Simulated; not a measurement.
# Rh(111) / 4.5 Å / 2 layers Pt(111) / 5.5 Å / Rh(111): current against voltage, part 2 of 2

How does Rh(111) / 4.5 Å / 2 layers Pt(111) / 5.5 Å / Rh(111) conduct as the bias rises, and where does the voltage fall?

unnamed code; plane-wave DFT, PBE, PAW files; density and current solved under bias between two reservoirs (Landauer), atoms on ideal sites; PAW set soft_1.

So far. Step 2 (With a voltage probe of 100 meV): The biased cycles converged, and the potential of a lead differs from one period to the next by at most 27 meV, within some hundredths of an eV as wanted.

**3. Coherent transport alone**

The probe is taken away, which leaves coherent transport: elastic scattering and the film's resonances stay, the loss of phase and energy in the film goes, and states bound in the film are filled by rule, by the side they lie on.

input.yaml

```yaml
crystal:
  lattice:
    - [2.6891977995, 0.0, 0.0]
    - [-1.3445988998, 2.3289136102, 0.0]
    - [0.0, 0.0, 74.7136566781]
  atoms:
    - { symbol: Rh, position: [0.0, 0.0, 0.0936910374] }
    - { symbol: Rh, position: [0.3333333333, 0.6666666667, 0.1230795174] }
    - { symbol: Rh, position: [0.6666666667, 0.3333333333, 0.1524679975] }
    - { symbol: Rh, position: [0.0, 0.0, 0.1818564775] }
    - { symbol: Rh, position: [0.3333333333, 0.6666666667, 0.2112449576] }
    - { symbol: Rh, position: [0.6666666667, 0.3333333333, 0.2406334376] }
    - { symbol: Rh, position: [0.0, 0.0, 0.2700219177] }
    - { symbol: Rh, position: [0.3333333333, 0.6666666667, 0.2994103977] }
    - { symbol: Rh, position: [0.6666666667, 0.3333333333, 0.3287988778] }
    - { symbol: Rh, position: [0.0, 0.0, 0.3581873578] }
    - { symbol: Rh, position: [0.3333333333, 0.6666666667, 0.3875758379] }
    - { symbol: Rh, position: [0.6666666667, 0.3333333333, 0.4169643179] }
    - { symbol: Pt, position: [0.0, 0.0, 0.4771942705] }
    - { symbol: Pt, position: [0.3333333333, 0.6666666667, 0.5094212956] }
    - { symbol: Rh, position: [0.3333333333, 0.6666666667, 0.5830356821] }
    - { symbol: Rh, position: [0.6666666667, 0.3333333333, 0.6124241621] }
    - { symbol: Rh, position: [0.0, 0.0, 0.6418126422] }
    - { symbol: Rh, position: [0.3333333333, 0.6666666667, 0.6712011222] }
    - { symbol: Rh, position: [0.6666666667, 0.3333333333, 0.7005896023] }
    - { symbol: Rh, position: [0.0, 0.0, 0.7299780823] }
    - { symbol: Rh, position: [0.3333333333, 0.6666666667, 0.7593665624] }
    - { symbol: Rh, position: [0.6666666667, 0.3333333333, 0.7887550424] }
    - { symbol: Rh, position: [0.0, 0.0, 0.8181435225] }
    - { symbol: Rh, position: [0.3333333333, 0.6666666667, 0.8475320025] }
    - { symbol: Rh, position: [0.6666666667, 0.3333333333, 0.8769204826] }
    - { symbol: Rh, position: [0.0, 0.0, 0.9063089626] }
kpoints:
  mp_grid: { grid: [8, 8, 1] }
hamiltonian:
  xc: pbe
  pseudopotentials: { kind: paw, paw: { folder: soft_1 } }
scf:
  occupations: { method: fermi_dirac, width: 0.1 }
  max_iter: 80
output:
  current_voltage:
    leads: [[5, 6], [19, 20]]
    bias: [0.5]
    kmesh: [16, 16]
    de: 0.036
    electrode_ends: [11, 14]
  write_potential: true
  write_density: true
  volumetric_format: npy
```

On the command line:

```console
> dft run input.yaml --threads 4 --pin off --max-ram 15360MiB --backend cpu --events-out ev --progress --plain --runs-dir out
```

Numbers of over 12 decimals in the logs are rounded to 6 here.

Output:

```text
[...]
Crystal: 26 atoms, lattice volume = 467.925 Å³
Basis set: ecut = 420 eV, 9267 PW (Γ)
Bands: 267, of which v1, the nominal top of the filled ones, is band 222 counted from 1 (221 counted from 0)
Symmetry: 6 space group operations
[...]
k-points: 10 of 64 (time reversal used)
[...]
SCF iter   1: F=—  HF=-178728.861627 eV  |F-HF|=—  |Δ(HF+E_count)|=         —  Δρ=9.92e-2  dr2=9.80e2  ethr=3.10e-3  ⟨swp⟩=6.1  Hψ=9151  notcnv=0  defer=58
[...]
SCF iter  12: F=-178715.928446 eV  HF=-178715.928446 eV  |F-HF|=8.31e-8  |Δ(HF+E_count)|=   1.51e-9  Δρ=1.29e-6  dr2=8.68e-8  ethr=2.25e-11  ⟨swp⟩=11.1  Hψ=7435  notcnv=0
SCF 1 converged in 12 iterations: F = -178715.928446 eV  dr2 = 8.68e-8
[...]
bias +0 V, iteration  1: dr2 5.01e-2 eV, mean Fermi level 16.1155 eV
bias +0 V, iteration  2: dr2 2.64e-3 eV, mean Fermi level 16.1175 eV
bias +0 V, iteration  3: dr2 6.97e-4 eV, mean Fermi level 16.1150 eV
bias +0 V, iteration  4: dr2 2.71e-5 eV, mean Fermi level 16.1164 eV
bias +0 V, iteration  5: dr2 6.00e-6 eV, mean Fermi level 16.1171 eV
bias +0 V, iteration  6: dr2 3.92e-7 eV, mean Fermi level 16.1172 eV
bias +0 V, iteration  7: dr2 5.24e-8 eV, mean Fermi level 16.1173 eV
bias +0.5 V, iteration  1: dr2 3.10e3 eV, mean Fermi level 16.0872 eV
bias +0.5 V, iteration  2: dr2 6.97e2 eV, mean Fermi level 16.1056 eV
bias +0.5 V, iteration  3: dr2 2.73e0 eV, mean Fermi level 16.0923 eV
bias +0.5 V, iteration  4: dr2 2.06e-1 eV, mean Fermi level 16.0972 eV
bias +0.5 V, iteration  5: dr2 1.59e-2 eV, mean Fermi level 16.0985 eV
bias +0.5 V, iteration  6: dr2 8.49e-5 eV, mean Fermi level 16.0989 eV
bias +0.5 V, iteration  7: dr2 3.26e-5 eV, mean Fermi level 16.0988 eV
bias +0.5 V, iteration  8: dr2 8.30e-6 eV, mean Fermi level 16.0989 eV
bias +0.5 V, iteration  9: dr2 3.81e-6 eV, mean Fermi level 16.0988 eV
bias +0.5 V, iteration 10: dr2 8.58e-8 eV, mean Fermi level 16.0988 eV
transmission: 159 of 1590 steps passed
transmission: 318 of 1590 steps passed
[...]
transmission: 1590 of 1590 steps passed
[...]
SCF converged after 12 iterations
Free energy (F): -178715.928446 eV
[...]
Internal energy: -178714.529554 eV  (E = F + TS)
E sigma→0 (E₀):  -178715.229000 eV
Entropy (-TS):   -1.398891 eV (-53.804 meV/atom)
Fermi energy:    16.114533 eV
[...]
--- Band table (eV; the first three rows and the last of 10) ---
  k-point 0: bands = [... 218 lower, 15.1680, 15.1680, 15.1686, 15.1686, 15.3148, 15.3148, 15.3395, 15.3395, ... 41 higher]
  k-point 1: bands = [... 218 lower, 14.9529, 15.0139, 15.0328, 15.1181, 15.1295, 15.1474, 15.1493, 15.1496, ... 41 higher]
  k-point 2: bands = [... 218 lower, 15.1435, 15.1437, 15.1914, 15.1956, 15.2790, 15.2794, 15.4060, 15.4063, ... 41 higher]
  k-point 9: bands = [... 218 lower, 16.2672, 16.2673, 16.3169, 16.3170, 16.4403, 16.4404, 16.4547, 16.4550, ... 41 higher]
--- Current–voltage curve ---
[...]
electrodes : end at 31.15 and 43.56 Å
  density    : 279 bands, filled at a thermal energy of 1.000e-1 eV; current at 300 K
[...]
At 0 V the conductance is 2.0181e-6 S, 3.2222e13 S/m².
  At 0.5 V, more electrons lie in bound states, which couple to no lead and are filled by their side, than have moved since 0 V: before a thin film that holds them the field can be low. See output.current_voltage.electrode_ends.
```

It took 5.2 min on 4 threads of Arm Neoverse V2, shared host; peak memory 3.2 GiB.

Numbers from this step:

```yaml
conductance_at_0_v: 3.22e13 S/m²
conductance_at_0_v_per_cell: 0.02605 G₀
current_at_0p5_v: 7.67e-7 A
i_v_at_the_lowest_positive_bias_per_cell: 0.01980 G₀
```

Cell area 6.263 Å². The current through one cell, I by bias:

| bias (V) | current through one cell, I (μA) |
| --- | --- |
| 0.000 | 0 |
| 0.500 | 0.767 |

Curves for up to five of the biases; the window between the two Fermi levels is ±V/2. Transmission per spin, zone mean against energy, zero at the mean Fermi level; read off at these points:

| energy (eV) | 0 V | 0.5 V |
| --- | --- | --- |
| -0.540 | - | 0.0333 |
| -0.504 | - | 0.0266 |
| -0.468 | - | 0.0230 |
| -0.432 | - | 0.0226 |
| -0.396 | - | 0.0264 |
| -0.360 | - | 0.0156 |
| -0.324 | - | 0.0115 |
| -0.288 | 0.0227 | 0.0113 |
| -0.252 | 0.0171 | 0.0148 |
| -0.216 | 0.0169 | 0.0169 |
| -0.180 | 0.00857 | 0.0234 |
| -0.144 | 0.0325 | 0.0263 |
| -0.108 | 0.0102 | 0.0258 |
| -0.072 | 0.0148 | 0.0211 |
| -0.036 | 0.0267 | 0.0109 |
| 0.000 | 0.0279 | 0.00839 |
| 0.036 | 0.0377 | 0.00784 |
| 0.072 | 0.0141 | 0.0134 |
| 0.108 | 0.0145 | 0.0123 |
| 0.144 | 0.0182 | 0.0196 |
| 0.180 | 0.0281 | 0.0315 |
| 0.216 | 0.0354 | 0.0256 |
| 0.252 | 0.0387 | 0.0298 |
| 0.288 | 0.0249 | 0.0147 |
| 0.324 | - | 0.0158 |
| 0.360 | - | 0.0231 |
| 0.396 | - | 0.0330 |
| 0.432 | - | 0.0301 |
| 0.468 | - | 0.0249 |
| 0.504 | - | 0.0189 |
| 0.540 | - | 0.0131 |

Open channels of the leads at 0 V, zone mean against energy, zero at the Fermi level:

| energy (eV) | channels left | channels right |
| --- | --- | --- |
| -0.288 | 1.52 | 1.52 |
| -0.252 | 1.52 | 1.52 |
| -0.216 | 1.62 | 1.62 |
| -0.180 | 1.71 | 1.71 |
| -0.144 | 1.76 | 1.76 |
| -0.108 | 1.80 | 1.80 |
| -0.072 | 1.88 | 1.88 |
| -0.036 | 1.88 | 1.88 |
| 0.000 | 1.88 | 1.88 |
| 0.036 | 1.85 | 1.85 |
| 0.072 | 1.85 | 1.85 |
| 0.108 | 1.95 | 1.95 |
| 0.144 | 1.80 | 1.80 |
| 0.180 | 1.80 | 1.80 |
| 0.216 | 1.90 | 1.90 |
| 0.252 | 1.99 | 1.99 |
| 0.288 | 1.97 | 1.97 |

Table of Hartree potential energy less that at 0 V, planar mean, 0.5 V by z:

z (Å), Hartree potential energy less that at 0 V, planar mean, 0.5 V (eV) and a bar from the least value:
```
        0     -0.022 ###############
        2      0.072 ####################
        4      0.166 ##########################
        6      0.232 ##############################
        8      0.231 ##############################
       10      0.232 ##############################
       12      0.231 ##############################
       14      0.231 ##############################
       16      0.231 ##############################
       18      0.231 ##############################
       20      0.231 ##############################
       22      0.230 ##############################
       24      0.230 ##############################
       26      0.229 ##############################
       28      0.230 ##############################
       30      0.230 ##############################
       32      0.229 ##############################
       34      0.191 ############################
       36      0.200 ############################
       38      0.201 ############################
       40      0.088 #####################
       42     -0.222 ###
       44     -0.266 
       46     -0.268 
       48     -0.268 
       50     -0.268 
       52     -0.267 
       54     -0.266 
       56     -0.266 
       58     -0.267 
       60     -0.268 
       62     -0.268 
       64     -0.268 
       66     -0.269 
       68     -0.269 
       70     -0.238 ##
       72     -0.150 #######
       74     -0.056 #############
```

The conductance at 0 V is 3.2e13 S/m², 23 % over the 2.6e13 S/m² of the last finished run.

**4. Results**

| Item | Value |
| --- | --- |
| conductance at 0 V, with the probe | 2.6e13 S/m² |
| current density at 0.5 V, with the probe | 1.23e13 A/m² |
| voltage drop at 0.5 V, with the probe | 0.496 V |

With the voltage probe the junction passes 1.2e13 A/m² at 0.5 V and has a conductance of 2.6e13 S/m² at 0 V. With 0.021 G0 per surface cell the junction is in the tunnelling regime. 99.2 % of the bias falls between the cuts in the two leads at 0.5 V, the rest at the reservoirs. On every other k-point the current with the probe differs by up to 0.80 % (at 0.5 V), a sign, though no proof, that the mesh serves. On every other k-point the current without the probe differs by up to 3.4 % (at 0.5 V), a sign, though no proof, that the mesh serves. With the voltage probe the current at 0.5 V is 1.00 times that of coherent transport alone, a difference no larger than the currents' own change on the half mesh. Spin-orbit coupling is left out, which matters for Pt. Pt(111) is compressed by 3.0 % in plane to fit Rh(111), at its own atomic volume.

[Logs are printed without paths, hosts, clocks, repeated set-up lines and the standing remarks that a program may print on its own settings, such as how far it seeks lower states.]

[Hosts, paths, dates, database ids (printed as entryN), source tags and the programs' standing remarks are cut or masked in the printed files.]
